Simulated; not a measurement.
# SnSSe/SnSSe (1T multilayer): band gap by G0W0 on PBE, part 2 of 2

Aim: the quasiparticle gap of SnSSe/SnSSe (1T multilayer), starting from PBE.

PBE, then G0W0 on it, plane waves, PAW. Known limits of the many-body steps: finite bands, screening cutoff and k mesh; no spin-orbit coupling in G0W0; screening cutoff under 40 eV in some runs.

So far. Step 3 (The PBE band structure): Over mesh and path the gap is 0.812 eV, from k = (0.050, 0.000, 0.000) to k = (0.500, 0.000, 0.000). The least direct gap found is 1.180 eV, at k = (0.500, 0.000, 0.000).

### Step 4. The quasiparticle correction

G0W0 replaces the xc potential by a self-energy built once from the orbitals of the start. Levels are corrected in the window of bands that the input names, at points of the mesh.

This step: G0W0 on PBE, plane waves, PAW; PAW set soft_1.

File input.yaml:

```yaml
crystal:
  lattice:
    - [3.7538107982, 0.0, 0.0]
    - [-1.8769053991, 3.2508955122, 0.0]
    - [0.0, 0.0, 41.2]
  atoms:
    - { symbol: Sn, position: [0.0, 0.0, 0.4302469674] }
    - { symbol: S, position: [0.3333333333, 0.6666666667, 0.4656831609] }
    - { symbol: Se, position: [0.6666666667, 0.3333333333, 0.391043092] }
    - { symbol: Sn, position: [0.0, 0.0, 0.5735173922] }
    - { symbol: S, position: [0.3333333333, 0.6666666667, 0.608956908] }
    - { symbol: Se, position: [0.6666666667, 0.3333333333, 0.5343560143] }
  periodic: [true, true, false]
kpoints:
  mp_grid: { grid: [6, 6, 1] }
hamiltonian:
  xc: pbe
  pseudopotentials: { kind: paw, paw: { folder: soft_1 } }
scf:
  occupations: { method: fixed }
  convergence: { dr2_threshold: 1.0e-10 }
gw:
  n_empty_bands: 598
  ecut_chi: 65.0
  qp_bands: [v2, c2]
  qp_kpoints: band_edges
  screening: { model: contour_deformation }
```

The run is started by

```console
dft run input.yaml --threads 4 --pin off --max-ram 17510MiB --backend cpu --events-out ev --progress --plain --runs-dir out
```

Numbers of over 12 decimals in the logs are rounded to 6 here.

What it wrote:

```text
[...]
Crystal: 6 atoms, lattice volume = 502.774 Å³
Basis set: ecut = 420 eV, 9893 PW (Γ)
Bands: 44, of which v1, the nominal top of the filled ones, is band 36 counted from 1 (35 counted from 0)
Symmetry: 6 space group operations
[...]
k-points: 7 of 36 (time reversal used)
[...]
SCF iter   1: F=—  HF=-24793.675390 eV  |F-HF|=—  |Δ(HF+E_count)|=         —  Δρ=1.90e-2  dr2=2.94e0  ethr=3.10e-3  ⟨swp⟩=7.1  Hψ=1246  notcnv=0  defer=42
[...]
SCF iter  16: F=-24792.876062 eV  HF=-24792.876062 eV  |F-HF|=5.82e-11  |Δ(HF+E_count)|=  8.37e-11  Δρ=3.66e-8  dr2=1.26e-11  ethr=1.00e-12  ⟨swp⟩=22.9  Hψ=2002  notcnv=0
SCF 1 converged in 16 iterations: F = -24792.876062 eV  dr2 = 1.26e-11
[...]
G₀W₀ screening: q 1/7
[... further progress lines ...]
SCF converged after 16 iterations
Free energy (F): -24792.876062 eV
[...]
Internal energy: -24792.876062 eV  (E = F + TS)
E sigma→0 (E₀):  -24792.876062 eV
Fermi energy:    -6.116154 eV
[...]
--- Band table (eV; the first three rows and the last of 7) ---
  k-point 0: bands = [... 32 lower, -6.2835, -6.2835, -6.1162, -6.1162, -4.6998, -3.9076, -2.9820, -2.7159, ... 4 higher]
  k-point 1: bands = [... 32 lower, -7.3090, -6.5489, -6.3870, -6.1634, -4.0116, -3.6980, -2.2187, -1.8498 (-1.8497°), ... 4 higher]
  k-point 2: bands = [... 32 lower, -7.2342, -6.7279, -6.6598, -6.3709, -4.8777, -4.4978, -1.9829, -1.6681, ... 4 higher]
  k-point 6: bands = [... 32 lower, -7.5736, -7.4115, -6.8464, -6.7220, -4.5349, -3.8686, -1.1266, -1.0185, ... 4 higher]
  ° read free of the cell's end (the report's vacuum.weakly_bound_levels)
--- G₀W₀: contour deformation, 7 samples at zero and on the imaginary axis and 2 off it, 36 q-points, 598 empty bands' worth ---
  eigenvalues of the whole cell's RPA ε∞ on this k-mesh (on a slab, of 1 + 4πα/V) = 1.2444, 3.9335, 3.9335; static W/v taken at q = 0 is 0.422454
  gw.qp_kpoints: band_edges: 6 of 7 stored k-points solved, in 1 pass; an edge of the gap read off the rows below is read off those points alone
    valence top: of the k-points left out ik 5 came nearest to being solved in a further pass, in band 36 (counted from 1, as in the quasiparticle table): it holds the edge there only if its correction is more favourable than any solved in that band by at least 0.533 eV; those differ by 0.055 eV
    conduction bottom: of the k-points left out ik 5 came nearest to being solved in a further pass, in band 37 (counted from 1, as in the quasiparticle table): it holds the edge there only if its correction is more favourable than any solved in that band by at least 0.815 eV; those differ by 0.146 eV
    ik  band        ε_KS         Σx   Σc(E_QP)       V_xc       Z   E_QP_lin       E_QP  E_QP is
     0    35     -6.1162   -17.6382     1.7270   -15.5677  0.7273    -6.4637    -6.4597  root
     0    36     -6.1162   -17.6382     1.7270   -15.5677  0.7273    -6.4637    -6.4597  root
     0    37     -4.6998   -11.5145    -2.8813   -14.9217  0.7602    -4.1669    -4.1739  root
     0    38     -3.9076   -11.6645    -3.1337   -15.3902  0.7478    -3.3010    -3.3155  root
     1    35     -6.3870   -17.6121     1.8007   -15.4686  0.7190    -6.7339    -6.7297  root
     1    36     -6.1634   -17.7049     1.7682   -15.6061  0.7235    -6.4976    -6.4939  root
     1    37     -4.0116   -11.7017    -3.1760   -15.4852  0.7380    -3.3908    -3.4040  root
     1    38     -3.6980   -11.8399    -3.2723   -15.7434  0.7320    -3.0518    -3.0668  root
     2    35     -6.6598   -17.5637     1.9426   -15.2622  0.7124    -7.0241    -7.0186  root
     2    36     -6.3709   -17.7022     1.8665   -15.4929  0.7182    -6.7180    -6.7137  root
     2    37     -4.8777   -11.0425    -2.9124   -14.4706  0.7477    -4.3546    -4.3621  root
     2    38     -4.4978   -10.7861    -3.1205   -14.4479  0.7444    -3.9469    -3.9565  root
     3    35     -6.7941   -17.5497     2.0083   -15.1748  0.7081    -7.1669    -7.1607  root
     3    36     -6.4840   -17.6972     1.9151   -15.4315  0.7155    -6.8395    -6.8346  root
     3    37     -5.3038   -10.9284    -2.7758   -14.1800  0.7498    -4.8224    -4.8280  root
     3    38     -4.9922   -11.0596    -2.8081   -14.3550  0.7482    -4.4985    -4.5048  root
     4    35     -6.7598   -17.1955     2.0743   -14.7253  0.7102    -7.1632    -7.1556  root
     4    36     -6.4003   -17.6904     1.9993   -15.3341  0.7178    -6.7618    -6.7573  root
     4    37     -4.0080   -11.8219    -3.2332   -15.6769  0.7296    -3.3698    -3.3862  root
     4    38     -3.8098   -11.7992    -3.2451   -15.6712  0.7297    -3.1641    -3.1830  root
     6    35     -6.8464   -17.5356     2.2725   -14.8793  0.7010    -7.2368    -7.2302  root
     6    36     -6.7220   -17.4052     2.0138   -15.0059  0.7144    -7.1138    -7.1075  root
     6    37     -4.5349   -10.8861    -3.0425   -14.4782  0.7411    -3.9756    -3.9853  root
     6    38     -3.8686   -11.4717    -3.3762   -15.4769  0.7235    -3.2170    -3.2396  root
```

The job ended after 19 min (4 threads of Arm Neoverse V1, shared host; peak memory 8.1 GiB).

This step gave:

```yaml
bands_summed: 634
plane_waves_in_the_screening_matrix: 637
q_points_in_the_mesh: 36
g0w0_gap_over_the_corrected_points: 1.632 eV
k_of_the_valence_top: 0, 0, 0
k_of_the_conduction_bottom: 0, -0.5, 0
starting_gap_on_the_mesh: 0.8123 eV
z_at_the_valence_top: 0.7273
z_at_the_conduction_bottom: 0.7498
least_direct_g0w0_gap_over_the_corrected_points: 2.007 eV
```

Over 6 of 7 irreducible mesh points the G0W0 gap is 1.632 eV, from k = Γ to k = (0.000, -0.500, 0.000). The PBE gap of this run on the mesh is 0.812 eV. The two states that bound the G0W0 gap lie that far apart at the start, so the correction of the gap is 1.632 − 0.812 = +0.820 eV. The program's warnings for this run: metallic iterate.

Labels follow the order of the start: v1 is the top filled band, c1 the lowest empty one; levels that stay degenerate share a row, the window can cut a multiplet, doubted levels are not marked in this list, bands outside the window were not corrected, and the list may be a part of the corrected levels. Levels before and after the correction, in eV, zero at the valence-band top of each column:

```csv
,conduction bottom,valence top
Kohn-Sham,0.81,0.00
G0W0,1.63,0.00
```

```csv
,level,occupation,energy (eV)
Kohn-Sham,Γ v2-v1,2,0.000
Kohn-Sham,Γ c1,0,1.416
Kohn-Sham,Γ c2,0,2.209
Kohn-Sham,(0 -0.5 0) v2,2,-0.678
Kohn-Sham,(0 -0.5 0) v1,2,-0.368
Kohn-Sham,(0 -0.5 0) c1,0,0.812
Kohn-Sham,(0 -0.5 0) c2,0,1.124
G0W0,Γ v2-v1,2,0.000
G0W0,Γ c1,0,2.286
G0W0,Γ c2,0,3.144
G0W0,(0 -0.5 0) v2,2,-0.701
G0W0,(0 -0.5 0) v1,2,-0.375
G0W0,(0 -0.5 0) c1,0,1.632
G0W0,(0 -0.5 0) c2,0,1.955
```

The parts of the quasiparticle energy for the two states that bound the G0W0 gap, in eV on the run's own scale (QP = start + Σx + Σc − Vxc, with Σc at the quasiparticle energy):

```csv
edge,k,band,start,Σx,Σc,Vxc,Z,QP
valence top,Γ,35,−6.116,−17.638,1.727,−15.568,0.727,−6.460
conduction bottom,"(0.000, -0.500, 0.000)",37,−5.304,−10.928,−2.776,−14.180,0.750,−4.828
```

### Step 5. Spin-orbit coupling

This run has two-component orbitals with spin-orbit coupling.

This step: DFT, PBE with spin-orbit coupling, plane waves, PAW; PAW set soft_1.

Edit input.yaml of step 4 so:

```diff
@@ -15,13 +15,21 @@
   mp_grid: { grid: [6, 6, 1] }
+  band_path:
+    path:
+      - [0.0, 0.0, 0.0]
+      - [0.5, 0.0, 0.0]
+      - [0.3333333333, 0.3333333333, 0.0]
+      - [0.05, 0.0, 0.0]
+    npoints: 1
 hamiltonian:
   xc: pbe
-  pseudopotentials: { kind: paw, paw: { folder: soft_1 } }
+  pseudopotentials: { kind: paw_fr, paw: { folder: soft_1 } }
 scf:
-  occupations: { method: fixed }
-  convergence: { dr2_threshold: 1.0e-10 }
-gw:
-  n_empty_bands: 598
-  ecut_chi: 65.0
-  qp_bands: [v2, c2]
-  qp_kpoints: band_edges
-  screening: { model: contour_deformation }
+  occupations: { method: fermi_dirac, width: 0.02 }
+  n_extra_bands: 12
+magnetization:
+  noncollinear: true
+  spin_orbit: true
+output:
+  eigenvalues: true
+  forces: true
+  stress: true
```

What it wrote:

```text
[...]
non-collinear run that drives no moment, with spin-orbit: no starting moment large enough to seed its density (crystal.atoms[].spin), no starting occupations that ask for one, no magnetisation constraint and no magnetic field, so the semilocal B_xc is pinned to zero
Crystal: 6 atoms, lattice volume = 502.774 Å³
Basis set: ecut = 420 eV, 9893 PW (Γ), exchange–correlation on 54×54×576 points (8 copies of the dense FFT grid, shifted against one another)
Bands: 84, of which v1, the nominal top of the filled ones, is band 72 counted from 1 (71 counted from 0)
Symmetry: 6 space group operations + 6 with time reversal
[...]
k-points: 7 of 36 (time reversal used)
Projection manifold: j_resolved (fully-relativistic pseudo-atomic orbitals)
[...]
SCF iter   1: F=—  HF=-24798.276283 eV  |F-HF|=—  |Δ(HF+E_count)|=         —  Δρ=1.90e-2  dr2=2.94e0  dr2_m=0.00e0 (ungated)  ethr=3.10e-3  |M|=0.00e0 ∫|m|=0.00e0 μB  |m|>n=0.0e0 m-floor=0.0e0 τ_xc=0.0e0  β_m=0.30  ⟨swp⟩=13.6  Hψ=4001  notcnv=0  defer=1
[...]
spin=Noncollinear: Resta preconditioning applied to the charge; magnetization (m_x, m_y, m_z) channels mix plain (no charge-response kernel on spin).
SCF iter   2: F=—  HF=-24797.624426 eV  |F-HF|=—  |Δ(HF+E_count)|=   6.52e-1  Δρ=1.11e-2  dr2=7.68e-1  dr2_m=0.00e0 (ungated)  ethr=3.10e-3  |M|=0.00e0 ∫|m|=0.00e0 μB  |m|>n=0.0e0 m-floor=0.0e0 τ_xc=0.0e0  β_m=0.40  ⟨swp⟩=3.6  Hψ=930  notcnv=0  defer=48
[...]
SCF iter  11: F=-24797.493342 eV  HF=-24797.493342 eV  |F-HF|=2.63e-8  |Δ(HF+E_count)|=   6.08e-7  Δρ=2.29e-6  dr2=5.47e-8  dr2_m=0.00e0 (ungated)  ethr=1.39e-10  |M|=0.00e0 ∫|m|=0.00e0 μB  |m|>n=0.0e0 m-floor=0.0e0 τ_xc=0.0e0  ⟨swp⟩=21.0  Hψ=3871  notcnv=0
SCF 1 converged in 11 iterations: F = -24797.493342 eV  dr2 = 5.47e-8
[...]
SCF converged after 11 iterations
Magnetization: |M| = 0.0000 μB,  M = (+0.0000, +0.0000, +0.0000) μB
Absolute magnetization: 0.0000 μB (∫|m|)
  site 0: m = (+0.0000, +0.0000, +0.0000) μB, |m| = 0.0000 μB  (R = 1.08 Å)
  site 1: m = (+0.0000, +0.0000, +0.0000) μB, |m| = 0.0000 μB  (R = 1.08 Å)
  site 2: m = (+0.0000, +0.0000, +0.0000) μB, |m| = 0.0000 μB  (R = 1.11 Å)
  site 3: m = (+0.0000, +0.0000, +0.0000) μB, |m| = 0.0000 μB  (R = 1.08 Å)
  site 4: m = (+0.0000, +0.0000, +0.0000) μB, |m| = 0.0000 μB  (R = 1.08 Å)
  site 5: m = (+0.0000, +0.0000, +0.0000) μB, |m| = 0.0000 μB  (R = 1.11 Å)
Free energy (F): -24797.493342 eV
[...]
Internal energy: -24797.493342 eV  (E = F + TS)
E sigma→0 (E₀):  -24797.493342 eV
Fermi energy:    -5.645678 eV
[...]
--- Forces (eV/Å), atoms counted from 1 ---
  atom   1  Sn    -0.00000000    -0.00000000    -0.05543273
  atom   2  S      0.00000000     0.00000000    -0.02593974
  atom   3  Se    -0.00000000    -0.00000000    -0.09991510
  atom   4  Sn     0.00000000    -0.00000000     0.07696089
  atom   5  S      0.00000000     0.00000000     0.07802004
  atom   6  Se     0.00000000    -0.00000000     0.02628507
  max |Σ_I F_I| component: 2.16e-5 eV/Å
--- 2D stress c σ (N/m, compression-positive) ---
        2.382688       0.000000       0.000000
        0.000000       2.382688       0.000000
        0.000000       0.000000       0.000000
  P = ½ c Tr σ = 2.3827 N/m
--- Band table (eV; the first three rows and the last of 7) ---
  k-point 0: bands = [... 68 lower, -6.1412, -6.1412, -5.9741, -5.9741, -4.6884, -4.6884, -3.8957, -3.8957, ... 8 higher]
  k-point 1: bands = [... 68 lower, -6.3744, -6.3679, -6.1510, -6.1329, -4.0323, -3.9869, -3.7185, -3.6665, ... 8 higher]
  k-point 2: bands = [... 68 lower, -6.6503, -6.6416, -6.3539, -6.3519, -4.8888, -4.8552, -4.5075, -4.4751, ... 8 higher]
  k-point 6: bands = [... 68 lower, -6.9155, -6.7981, -6.7190, -6.6981, -4.5640, -4.4967, -3.9008, -3.8246, ... 8 higher]
  ° read free of the cell's end (the report's vacuum.weakly_bound_levels)
```

It took 62 s on 4 threads; peak memory 3.1 GiB.

This step gave:

| Property | Result |
| --- | --- |
| gap | 0.6787 eV |
| valence top at | Γ |
| conduction bottom at | M |
| least direct gap | 1.179 eV |
| cell height | 41.2 Å |
| thickness between outer atoms | 8.978 Å |
| ionisation potential (top face) | 6.245 eV |
| electron affinity (top face) | 5.566 eV |

Over mesh and listed points the gap is 0.679 eV, from k = Γ to k = (0.500, 0.000, 0.000). The least direct gap found is 1.179 eV, at k = (0.500, 0.000, 0.000). PBE+SOC against PBE: 0.679 − 0.812 = −0.133 eV. Mesh, set of files and cutoff are the same, but the valence top lies at another k point, so this need not be the shift of one pair of states. The spin-orbit run sees mesh and listed points alone, so its gap is an upper bound: the coupling can move an edge off these points, the more so as this crystal has no centre of inversion, and the change over the zone, its sign included where it is small, is not known.

### Step 6. Side by side

Each gap is the least one over the points named; times are wall times on shared hosts, not benchmarks. A G0W0 time includes the run's own self-consistent start. Runs with listed points see these and the mesh alone, so an edge that moves elsewhere is missed. Rows marked * are further runs, not shown as steps, whose inputs differ from the G0W0 step on the same start in the columns given; solver thresholds can differ too. Symmetry makes (0.500, 0.000, 0.000) and (0.000, -0.500, 0.000) one point.

```csv
level,mesh,"files, cutoff","bands summed, screening",points,gap (eV),valence top,conduction bottom,least direct gap (eV),time
PBE,6×6×1,"soft_1 PAW, 420 eV",-,mesh and path,0.812,"(0.050, 0.000, 0.000)","(0.500, 0.000, 0.000)",1.180,17 s
PBE+SOC,6×6×1,"soft_1 PAW, 420 eV",-,mesh and listed points,0.679,Γ,"(0.500, 0.000, 0.000)",1.179,62 s
G0W0@PBE*,6×6×1,"soft_1 PAW, 420 eV","282, 36 eV",6 of 7 irreducible mesh points,1.612,Γ,"(0.000, -0.500, 0.000)",2.011,3.2 min
G0W0@PBE,6×6×1,"soft_1 PAW, 420 eV","634, 65 eV",6 of 7 irreducible mesh points,1.632,Γ,"(0.000, -0.500, 0.000)",2.007,19 min
```

### Step 7. Results

- PBE gap over mesh and path: 0.812 eV, from k = (0.050, 0.000, 0.000) to k = (0.500, 0.000, 0.000)
- G0W0@PBE gap over 6 of 7 irreducible mesh points: 1.632 eV, from k = Γ to k = (0.000, -0.500, 0.000)
- PBE+SOC gap over mesh and listed points: 0.679 eV
- GW settings: 6×6×1 mesh, 598 empty bands, screening to 65 eV, PAW set soft_1 files
- known limits: finite bands, screening cutoff and k mesh; no spin-orbit coupling in G0W0; screening cutoff under 40 eV in some runs

In words: Over 6 of 7 irreducible mesh points the G0W0 gap is 1.632 eV, from k = Γ to k = (0.000, -0.500, 0.000). The PBE gap of this run on the mesh is 0.812 eV. The two states that bound the G0W0 gap lie that far apart at the start, so the correction of the gap is 1.632 − 0.812 = +0.820 eV. The valence state moves by −6.460 − (−6.116) = −0.344 eV and the conduction state by −4.828 − (−5.304) = +0.476 eV, on the run's own scale; with 282 bands the edge states move by −0.055 and +0.744 eV, so the split between the edges depends on the bands and cutoff. Over mesh and path, PBE puts the valence top at k = (0.050, 0.000, 0.000), which is no corrected point. The start's gap on the mesh of the G0W0 run, 0.812 eV, is no wider than the 0.812 eV found there, so it is not shown that this mesh misses an edge. Levels at other points were not corrected, so a lower G0W0 gap elsewhere in the zone is not ruled out. From 282 bands and 36 eV to 634 bands and 65 eV the gap moves by 1.632 − 1.612 = +0.020 eV; bands and screening cutoff rise together, so their parts are not told apart. Two runs can't test a law of convergence, so the limit is not known. PBE+SOC against PBE: 0.679 − 0.812 = −0.133 eV. Mesh, set of files and cutoff are the same, but the valence top lies at another k point, so this need not be the shift of one pair of states. The spin-orbit run sees mesh and listed points alone, so its gap is an upper bound: the coupling can move an edge off these points, the more so as this crystal has no centre of inversion, and the change over the zone, its sign included where it is small, is not known. What spin-orbit coupling does to the G0W0 levels was not computed, so no sum with the G0W0 gap is formed. For the G0W0 step: the program's warnings for this run: metallic iterate. For the further run with 282 bands on the 6×6×1 mesh, the program warns: metallic iterate. The G0W0 runs are scalar-relativistic. No pair of G0W0 runs that differ in the mesh alone is shown (6×6×1 is a supercell whose nearest images lie 23 Å apart), so the error from the mesh is not known here. G0W0 is shown with one set of atomic data (soft_1 PAW), so the error from the files is not known here. A screening cutoff under 40 eV is crude: G0W0@PBE with 282 bands at 36 eV.

[Paths, hosts, dates, memory and timing lines, banners, echoed tables and standing remarks are left out of the program output.]

[Logs are printed without paths, hosts, clocks, repeated set-up lines and the standing remarks that a program may print on its own settings, such as how far it seeks lower states.]

[Runs of the session that timed out or met a known fault of the program may be left out.]

[Cells called generated may have been cut or substituted from an entry of the Crystallography Open Database or the Materials Project.]

[Hosts, paths, dates, database ids (printed as entryN), source tags and the programs' standing remarks are cut or masked in the printed files.]
